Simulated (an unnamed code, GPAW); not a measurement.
# A 10-layer slab of Ag(110): converging a work function

How do cutoff, mesh, smearing and the dipole layer change the work function of a 10-layer slab of Ag(110)?

Program: GPAW 26.7.0 and the unnamed code. Level of theory: unnamed-code plane waves; slab in vacuum with a dipole correction, relaxation; PAW set soft_1, in the first sound run; inputs show where later runs differ. Results are calculated unless marked as measured.

This is a report of a sequence of runs, with most program output left out.

## (1) The starting structure

The cell holds 10 atoms: 10 Ag. Its edges and angles: a = 4.090 Å, b = 2.892 Å, c = 27.014 Å, α = 90.0°, β = 90.0°, γ = 90.0°. Vacuum lies along c.

## (2) Relaxation

The atoms are relaxed first, since the surface dipole, and with it the work function, follows the positions of the outer layers. The lowest 5 atoms are held at bulk positions and keep their forces.

File input.yaml:

```yaml
crystal:
  lattice:
    - [4.09, 0.0, 0.0]
    - [0.0, 2.8920667351, 0.0]
    - [0.0, 0.0, 27.0143003077]
  atoms:
    - { symbol: Ag, position: [0.5, 0.5, 0.2591220176] }
    - { symbol: Ag, position: [0.0, 0.0, 0.3126504581] }
    - { symbol: Ag, position: [0.5, 0.5, 0.3661788987] }
    - { symbol: Ag, position: [0.0, 0.0, 0.4197073392] }
    - { symbol: Ag, position: [0.5, 0.5, 0.4732357797] }
    - { symbol: Ag, position: [0.0, 0.0, 0.5267642203] }
    - { symbol: Ag, position: [0.5, 0.5, 0.5802926608] }
    - { symbol: Ag, position: [0.0, 0.0, 0.6338211013] }
    - { symbol: Ag, position: [0.5, 0.5, 0.6873495419] }
    - { symbol: Ag, position: [0.0, 0.0, 0.7408779824] }
kpoints:
  mp_grid: { grid: [8, 11, 1] }
hamiltonian:
  xc: pbe
  pseudopotentials: { kind: paw, paw: { folder: soft_1 } }
scf:
  occupations: { method: fermi_dirac, width: 0.1 }
efield:
  axis: 3
  dipole_correction: true
  ramp_width: 0.05
relax:
  f_tol: 0.02
  max_steps: 60
  constraints: [{ sites: [0, 1, 2, 3, 4] }]
output:
  write_potential: true
  write_density: true
  volumetric_format: npy
```

The run is started by

```
$ dft run input.yaml --threads 4 --pin off --max-ram 8192MiB --backend cpu --events-out ev --progress --plain --runs-dir out
```

It took 3.4 min on 4 threads of Arm Neoverse N1, shared host; peak memory 1.4 GiB; 13 min of CPU time.

The steps of the relaxation:

| step | energy less that of the first step (eV) | largest force component (eV/Å) |
| --- | --- | --- |
| 1 | 0.0000 | 0.3593 |
| 2 | -0.0348 | 0.0454 |
| 3 | -0.0365 | 0.0131 |

Forces are held to the 4 operations that the run works with; a distortion that breaks them can't arise in this run.

The atoms that moved most (Å):

```
atom     dx     dy     dz  length
 Ag9  0.000  0.000  0.224   0.224
Ag10  0.000  0.000  0.152   0.152
 Ag8  0.000  0.000  0.133   0.133
 Ag7  0.000  0.000  0.105   0.105
 Ag6  0.000  0.000  0.056   0.056
```

The relaxed structure:

```cif
data_structure
_symmetry_space_group_name_H-M 'P 1'
_symmetry_Int_Tables_number 1
_cell_length_a 4.0900
_cell_length_b 2.8921
_cell_length_c 27.0143
_cell_angle_alpha 90.000
_cell_angle_beta 90.000
_cell_angle_gamma 90.000
_cell_volume 319.54
loop_
_atom_site_label
_atom_site_type_symbol
_atom_site_fract_x
_atom_site_fract_y
_atom_site_fract_z
_atom_site_occupancy
Ag1 Ag 0.50000 0.50000 0.25912 1
Ag2 Ag 0.00000 0.00000 0.31265 1
Ag3 Ag 0.50000 0.50000 0.36618 1
Ag4 Ag 0.00000 0.00000 0.41971 1
Ag5 Ag 0.50000 0.50000 0.47324 1
Ag6 Ag 0.00000 0.00000 0.52885 1
Ag7 Ag 0.50000 0.50000 0.58420 1
Ag8 Ag 0.00000 0.00000 0.63874 1
Ag9 Ag 0.50000 0.50000 0.69564 1
Ag10 Ag 0.00000 0.00000 0.74650 1
```

This step gave:

```yaml
free_energy: -75904.8410 eV
smearing_term_ts: 0.08882 eV
symmetry_operations: 4
upper_work_function: 4.216 eV
lower_work_function: 4.191 eV
dipole_along_the_normal: -0.001640 e·Å
dipole_field: -9.29e-4 V/Å
vacuum_level_above: 11.47 eV
vacuum_level_below: 11.45 eV
```

The electrostatic potential energy of an electron (with the applied field's), less the Fermi level, planar mean by z:

| z (Å) | electrostatic potential energy of an electron (with the applied field's), less the Fermi level, planar mean (eV) |
| --- | --- |
| 0 | 4.20 |
| 1 | 4.19 |
| 2 | 4.19 |
| 3 | 4.19 |
| 4 | 4.18 |
| 5 | 4.02 |
| 6 | 1.89 |
| 7 | -4.91 |
| 8 | -5.59 |
| 9 | -5.80 |
| 10 | -5.50 |
| 11 | -5.67 |
| 12 | -5.84 |
| 13 | -5.39 |
| 14 | -5.37 |
| 15 | -5.24 |
| 16 | -5.45 |
| 17 | -5.46 |
| 18 | -4.78 |
| 19 | -5.65 |
| 20 | -5.37 |
| 21 | 0.328 |
| 22 | 3.96 |
| 23 | 4.19 |
| 24 | 4.21 |
| 25 | 4.22 |
| 26 | 4.22 |

The valence density, planar mean oscillates, so the rows of the table below give means over windows of 1.41 Å about each position, cut where the curve ends. Its maxima inside the range that stand out by 2 % of the span (Å: e/Å³): 7.0: 1.66, 8.4: 1.69, 9.8: 1.68, 11.4: 1.67, 12.8: 1.68, 14.4: 1.65, 15.8: 1.68, 17.3: 1.66, 18.9: 1.67, 20.1: 1.66. Its minima: 7.7: 0.570, 9.1: 0.570, 10.6: 0.587, 12.1: 0.575, 13.5: 0.509, 15.1: 0.515, 16.5: 0.551, 18.0: 0.472, 19.4: 0.677.

Valence density, planar mean against z; means over each step:

```
z (Å)  valence density, planar mean (e/Å³)
 2.11                               8.4e-6
 3.52                               2.4e-4
 4.93                              0.00821
 6.34                                0.624
 7.75                                 1.09
 9.16                                 1.10
10.57                                 1.10
11.98                                 1.10
13.39                                 1.04
14.80                                 1.06
16.21                                 1.08
17.62                                 1.05
19.03                                 1.15
20.44                                0.968
21.85                               0.0243
23.26                               6.1e-4
24.67                               2.0e-5
```

The relaxation lowered the energy of the cell by 0.0365 eV.

## (3) Plane waves, PBE

The work function is the vacuum plateau of the electrostatic potential less the Fermi level; a dipole layer lets the two faces have plateaus of their own.

This step: GPAW, PAW setups; slab in vacuum (GPAW 26.7.0).

File run.py:

```python
import json
import numpy as np
from ase import Atoms
from gpaw import GPAW, PW

slab = Atoms(
    ['Ag', 'Ag', 'Ag', 'Ag', 'Ag', 'Ag', 'Ag', 'Ag', 'Ag', 'Ag'],
    positions=[
        [2.04500, 1.44603, 7.00000],
        [0.00000, 0.00000, 8.44603],
        [2.04500, 1.44603, 9.89207],
        [0.00000, 0.00000, 11.33810],
        [2.04500, 1.44603, 12.78413],
        [0.00000, 0.00000, 14.28646],
        [2.04500, 1.44603, 15.78167],
        [0.00000, 0.00000, 17.25515],
        [2.04500, 1.44603, 18.79216],
        [0.00000, 0.00000, 20.16625]],
    cell=[[4.09, 0.0, 0.0], [0.0, 2.89207, 0.0], [0.0, 0.0, 27.0143]],
    pbc=[True, True, False])

slab.calc = GPAW(mode=PW(400), xc='PBE', kpts={'size': (8, 11, 1), 'gamma': True},
                 occupations={'name': 'fermi-dirac', 'width': 0.1}, nbands='160%',
                 convergence={'density': 1e-05}, maxiter=200,
                 poissonsolver={'dipolelayer': 'xy'},
                 symmetry={'tolerance': 1e-3}, txt='slab.txt')
result = {}
energy = slab.get_potential_energy()
fermi = slab.calc.get_fermi_level()
v = slab.calc.get_electrostatic_potential().mean((0, 1)) - fermi
n = slab.calc.get_pseudo_density().mean((0, 1))
L = slab.cell[2, 2]
z = np.arange(len(v)) * L / len(v)
low, high = slab.positions[:, 2].min(), slab.positions[:, 2].max()
below, above = np.interp([low - 4.8, high + 4.8], z, v)
slopes = [np.interp(x, z, np.gradient(v, z)) for x in (low - 4.8, high + 4.8)]
eps = np.array([[slab.calc.get_eigenvalues(k, s) for k in range(len(slab.calc.get_ibz_k_points()))]
                for s in range(slab.calc.get_number_of_spins())]) - fermi
top, bottom = eps[eps < 0].max(), eps[eps > 0].min()
dipole = slab.get_dipole_moment()[2]
print(f'energy {energy:.4f} eV, Fermi level {fermi:.4f} eV, dipole {dipole:.5f} e A')
print(f'potential 4.8 A off the faces, from the Fermi level: lower {below:.4f} eV, upper {above:.4f} eV')
print(f'slope of the potential there: lower {slopes[0]:.5f}, upper {slopes[1]:.5f} eV/A')
print(f'nearest levels on the mesh: {top:.4f} and {bottom:.4f} eV')
print('magnetic moment', round(slab.get_magnetic_moment(), 3))
result.update(energy=energy, fermi=fermi, dipole=dipole, below=below, above=above, slopes=slopes, edges=[top, bottom],
              z=z.tolist(), v=v.tolist(), n=n.tolist(), positions=slab.positions.tolist(),
              forces=slab.get_forces(apply_constraint=False).tolist(), moments=slab.get_magnetic_moments().tolist())
json.dump(result, open('result.json', 'w'))
```

The run is started by

```
$ OMP_NUM_THREADS=1 OPENBLAS_NUM_THREADS=1 python run.py
```

Numbers from this step:

```yaml
dipole_along_the_normal: -0.001489 e·Å
levels_nearest_the_fermi_level_on_the_mesh: -0.005913, 0.01184 eV from the Fermi level
upper_work_function: 4.227 eV
lower_work_function: 4.201 eV
```

The electrostatic potential energy of an electron (without an applied field's), less the Fermi level, planar mean oscillates, so the rows of the table below give means over windows of 1.51 Å about each position, cut where the curve ends. Its maxima inside the range that stand out by 2 % of the span (Å: eV): 7.7: -4.60, 9.2: -4.74, 10.6: -4.74, 12.1: -4.75, 13.5: -4.00, 15.0: -4.07, 16.5: -4.34, 18.0: -3.63, 19.5: -5.48. Its minima: 7.0: -11.4, 8.4: -11.9, 9.9: -11.9, 11.3: -11.9, 12.8: -11.8, 14.3: -11.7, 15.8: -11.8, 17.3: -11.7, 18.8: -11.9, 20.1: -11.4.

Table of electrostatic potential energy of an electron (without an applied field's), less the Fermi level, planar mean by z; means over each step:

z (Å), electrostatic potential energy of an electron (without an applied field's), less the Fermi level, planar mean (eV) and a bar from the least value:
```
     0.76        4.2 ##############################
     2.27        4.2 ##############################
     3.78        4.2 ##############################
     5.29        3.6 ############################
     6.80       -6.2 #####
     8.31       -8.0 
     9.82       -8.1 
    11.33       -8.1 
    12.84       -7.9 #
    14.35       -7.8 #
    15.86       -7.9 #
    17.37       -7.7 #
    18.88       -8.1 
    20.39       -6.2 #####
    21.90        3.6 #############################
    23.41        4.2 ##############################
    24.92        4.2 ##############################
    26.43        4.2 ##############################
```

The pseudo valence density, planar mean oscillates, so the rows of the table below give means over windows of 1.51 Å about each position, cut where the curve ends. Its maxima inside the range that stand out by 2 % of the span (Å: e/Å³): 6.9: 1.54, 8.4: 1.63, 9.9: 1.61, 11.2: 1.55, 12.8: 1.62, 14.3: 1.62, 15.8: 1.63, 17.3: 1.61, 18.8: 1.63, 20.1: 1.58. Its minima: 7.8: 0.501, 9.1: 0.515, 10.6: 0.493, 12.1: 0.495, 13.6: 0.463, 15.1: 0.475, 16.4: 0.493, 17.9: 0.440, 19.5: 0.555.

Table of pseudo valence density, planar mean by z; means over each step:

z (Å), pseudo valence density, planar mean (e/Å³) and a bar:
```
     2.27       0.00 
     3.78       0.00 
     5.29       0.02 #
     6.80       0.86 ##########################
     8.31       0.98 ##############################
     9.82       0.97 ##############################
    11.33       0.97 ##############################
    12.84       0.96 #############################
    14.35       0.96 #############################
    15.86       0.96 #############################
    17.37       0.95 #############################
    18.88       0.98 ##############################
    20.39       0.87 ##########################
    21.90       0.02 #
    23.41       0.00 
    24.92       0.00
```

Force by atom:

```csv
atom,x (eV/Å),y (eV/Å),z (eV/Å),size
Ag1,0.000,0.000,0.058,0.058
Ag2,0.000,0.000,-0.359,0.359
Ag3,0.000,0.000,-0.025,0.025
Ag4,0.000,0.000,0.083,0.083
Ag5,0.000,0.000,0.244,0.244
Ag6,0.000,0.000,-0.004,0.004
Ag7,0.000,0.000,-0.005,0.005
Ag8,0.000,0.000,-0.001,0.001
Ag9,0.000,0.000,0.001,0.001
Ag10,0.000,0.000,0.011,0.011
```

The potential is flat to 6.9e-4 eV/Å where it is read, so the vacuum is wide enough. The geometry is the other program's minimum; here the largest force on a free atom is 0.011 eV/Å.

## (4) Cutoff 200

The cutoff limits how sharply the smooth valence waves can vary, which tells mostly near the atoms.

Edit run.py of step 3 so:

```diff
@@ -21,3 +21,3 @@
 
-slab.calc = GPAW(mode=PW(400), xc='PBE', kpts={'size': (8, 11, 1), 'gamma': True},
+slab.calc = GPAW(mode=PW(200), xc='PBE', kpts={'size': (8, 11, 1), 'gamma': True},
                  occupations={'name': 'fermi-dirac', 'width': 0.1}, nbands='160%',
```

The run finished. A setting was moved off its sound value on purpose, so it serves as a test and not as the result.

The fault put into the input: a cutoff under that of the base run: the energy of the cell lies 6.6 eV from the base value (ecut = 200).

Side by side:

```
                quantity  this run  sound run  difference
upper work function (eV)    4.2707     4.2266      0.0442
lower work function (eV)    4.2398     4.2010      0.0388
```

The two runs differ clearly in the upper work function: 4.27 eV against 4.23 eV.

## (5) Cutoff 300

Edit run.py of step 4 so:

```diff
@@ -21,3 +21,3 @@
 
-slab.calc = GPAW(mode=PW(200), xc='PBE', kpts={'size': (8, 11, 1), 'gamma': True},
+slab.calc = GPAW(mode=PW(300), xc='PBE', kpts={'size': (8, 11, 1), 'gamma': True},
                  occupations={'name': 'fermi-dirac', 'width': 0.1}, nbands='160%',
```

The run finished. A setting was moved off its sound value on purpose, so it serves as a test and not as the result.

The fault put into the input: a cutoff under that of the base run: the energy of the cell lies 2.2 eV from the base value (ecut = 300).

Side by side:

```
                quantity  this run  sound run  difference
upper work function (eV)    4.2445     4.2266      0.0179
lower work function (eV)    4.2167     4.2010      0.0157
```

## (6) Cutoff 700: ecut = 700

Edit run.py of step 5 so:

```diff
@@ -21,3 +21,3 @@
 
-slab.calc = GPAW(mode=PW(300), xc='PBE', kpts={'size': (8, 11, 1), 'gamma': True},
+slab.calc = GPAW(mode=PW(700), xc='PBE', kpts={'size': (8, 11, 1), 'gamma': True},
                  occupations={'name': 'fermi-dirac', 'width': 0.1}, nbands='160%',
```

Numbers from this step:

```yaml
dipole_along_the_normal: -0.001556 e·Å
levels_nearest_the_fermi_level_on_the_mesh: -0.006105, 0.01185 eV from the Fermi level
upper_work_function: 4.223 eV
lower_work_function: 4.199 eV
```

The electrostatic potential energy of an electron (without an applied field's), less the Fermi level, planar mean oscillates, so the rows of the table below give means over windows of 1.45 Å about each position, cut where the curve ends. Its maxima inside the range that stand out by 2 % of the span (Å: eV): 7.7: -4.53, 9.2: -4.73, 10.6: -4.72, 12.1: -4.70, 13.5: -4.00, 15.0: -4.07, 16.5: -4.37, 18.0: -3.62, 19.5: -5.47. Its minima: 7.0: -11.4, 8.4: -11.9, 9.9: -12.0, 11.3: -11.9, 12.8: -11.8, 14.3: -11.7, 15.8: -11.8, 17.3: -11.7, 18.8: -11.9, 20.2: -11.5.

Electrostatic potential energy of an electron (without an applied field's), less the Fermi level, planar mean against z; means over each step:

```csv
z (Å),"electrostatic potential energy of an electron (without an applied field's), less the Fermi level, planar mean (eV)"
0.72,4.20
2.17,4.20
3.62,4.19
5.07,3.86
6.52,-4.52
7.97,-8.11
9.42,-8.25
10.87,-8.26
12.32,-8.21
13.77,-7.69
15.22,-7.75
16.67,-7.92
18.12,-7.35
19.57,-8.67
21.02,-0.762
22.47,4.09
23.92,4.22
25.37,4.22
26.82,4.22
```

The pseudo valence density, planar mean oscillates, so the rows of the table below give means over windows of 1 Å about each position, cut where the curve ends. Its maxima inside the range that stand out by 2 % of the span (Å: e/Å³): 7.1: 1.57, 8.5: 1.58, 10.0: 1.58, 11.4: 1.58, 12.7: 1.58, 14.3: 1.62, 15.8: 1.62, 17.2: 1.60, 18.8: 1.63, 20.1: 1.58. Its minima: 7.7: 0.491, 9.2: 0.490, 10.6: 0.490, 12.1: 0.490, 13.5: 0.448, 15.0: 0.468, 16.6: 0.473, 18.0: 0.422, 19.5: 0.554.

The pseudo valence density, planar mean by z; means over each step:

```csv
z (Å),"pseudo valence density, planar mean (e/Å³)"
3,5.7e-5
4,6.2e-4
5,0.00771
6,0.160
7,1.14
8,0.932
9,0.841
10,1.17
11,1.02
12,0.796
13,1.10
14,1.05
15,0.732
16,1.10
17,1.08
18,0.680
19,1.14
20,1.13
21,0.280
22,0.0121
23,9.3e-4
24,8.3e-5
```

Force by atom:

```csv
atom,x (eV/Å),y (eV/Å),z (eV/Å),size
Ag1,0.000,0.000,0.060,0.060
Ag2,0.000,0.000,-0.356,0.356
Ag3,0.000,0.000,-0.022,0.022
Ag4,0.000,0.000,0.082,0.082
Ag5,0.000,0.000,0.242,0.242
Ag6,0.000,0.000,-0.005,0.005
Ag7,0.000,0.000,-0.004,0.004
Ag8,0.000,0.000,0.001,0.001
Ag9,0.000,0.000,0.003,0.003
Ag10,0.000,0.000,0.002,0.002
```

The upper face's work function is 4.223 eV, against 4.227 eV in the first plane-wave PBE run at this geometry.

## (7) K mesh 3×4

The mesh in the plane samples the bands: a metal's Fermi level needs it dense, and band edges must lie on it.

Edit run.py of step 6 so:

```diff
@@ -21,3 +21,3 @@
 
-slab.calc = GPAW(mode=PW(700), xc='PBE', kpts={'size': (8, 11, 1), 'gamma': True},
+slab.calc = GPAW(mode=PW(400), xc='PBE', kpts={'size': (3, 4, 1), 'gamma': True},
                  occupations={'name': 'fermi-dirac', 'width': 0.1}, nbands='160%',
```

The run finished with changed settings (kpts = [3, 4]); it serves as a test.

The two runs compared:

| quantity | this run | sound run | difference |
| --- | --- | --- | --- |
| upper work function (eV) | 4.0663 | 4.2266 | -0.160 |
| lower work function (eV) | 4.0489 | 4.2010 | -0.152 |

One result that differs is the upper work function, 4.07 eV against 4.23 eV.

## (8) K mesh 5×7

Edit run.py of step 7 so:

```diff
@@ -21,3 +21,3 @@
 
-slab.calc = GPAW(mode=PW(400), xc='PBE', kpts={'size': (3, 4, 1), 'gamma': True},
+slab.calc = GPAW(mode=PW(400), xc='PBE', kpts={'size': (5, 7, 1), 'gamma': True},
                  occupations={'name': 'fermi-dirac', 'width': 0.1}, nbands='160%',
```

The run finished with changed settings (kpts = [5, 7]); it serves as a test.

Side by side:

```csv
quantity,this run,sound run,difference
upper work function (eV),4.2749,4.2266,0.0484
lower work function (eV),4.2479,4.2010,0.0469
```

One result that differs is the upper work function, 4.27 eV against 4.23 eV.

## (9) K mesh 12×16: kpts = [12, 16]

Edit run.py of step 8 so:

```diff
@@ -21,3 +21,3 @@
 
-slab.calc = GPAW(mode=PW(400), xc='PBE', kpts={'size': (5, 7, 1), 'gamma': True},
+slab.calc = GPAW(mode=PW(400), xc='PBE', kpts={'size': (12, 16, 1), 'gamma': True},
                  occupations={'name': 'fermi-dirac', 'width': 0.1}, nbands='160%',
```

This step gave:

| Quantity | Value |
| --- | --- |
| dipole along the normal | -0.001410 e·Å |
| levels nearest the Fermi level on the mesh | -0.01026, 0.007013 eV from the Fermi level |
| upper work function | 4.224 eV |
| lower work function | 4.200 eV |

The electrostatic potential energy of an electron (without an applied field's), less the Fermi level, planar mean oscillates, so the rows of the table below give means over windows of 1.51 Å about each position, cut where the curve ends. Its maxima inside the range that stand out by 2 % of the span (Å: eV): 7.7: -4.61, 9.2: -4.75, 10.6: -4.73, 12.1: -4.74, 13.5: -4.01, 15.0: -4.07, 16.5: -4.33, 18.0: -3.65, 19.5: -5.50. Its minima: 7.0: -11.4, 8.4: -11.9, 9.9: -11.9, 11.3: -11.9, 12.8: -11.8, 14.3: -11.7, 15.8: -11.8, 17.3: -11.7, 18.8: -11.9, 20.1: -11.5.

The electrostatic potential energy of an electron (without an applied field's), less the Fermi level, planar mean by z; means over each step:

| z (Å) | electrostatic potential energy of an electron (without an applied field's), less the Fermi level, planar mean (eV) |
| --- | --- |
| 0.76 | 4.20 |
| 2.27 | 4.20 |
| 3.78 | 4.19 |
| 5.29 | 3.60 |
| 6.80 | -6.20 |
| 8.31 | -8.06 |
| 9.82 | -8.12 |
| 11.33 | -8.09 |
| 12.84 | -7.88 |
| 14.35 | -7.76 |
| 15.86 | -7.85 |
| 17.37 | -7.70 |
| 18.88 | -8.14 |
| 20.39 | -6.25 |
| 21.90 | 3.64 |
| 23.41 | 4.21 |
| 24.92 | 4.22 |
| 26.43 | 4.22 |

The upper face's work function is 4.224 eV, against 4.227 eV in the first plane-wave PBE run at this geometry.

[end of part 1 of 2]

[Logs are printed without paths, hosts, clocks, repeated set-up lines and the standing remarks that a program may print on its own settings, such as how far it seeks lower states.]

[Hosts, paths, dates, database ids (printed as entryN), source tags and the programs' standing remarks are cut or masked in the printed files.]
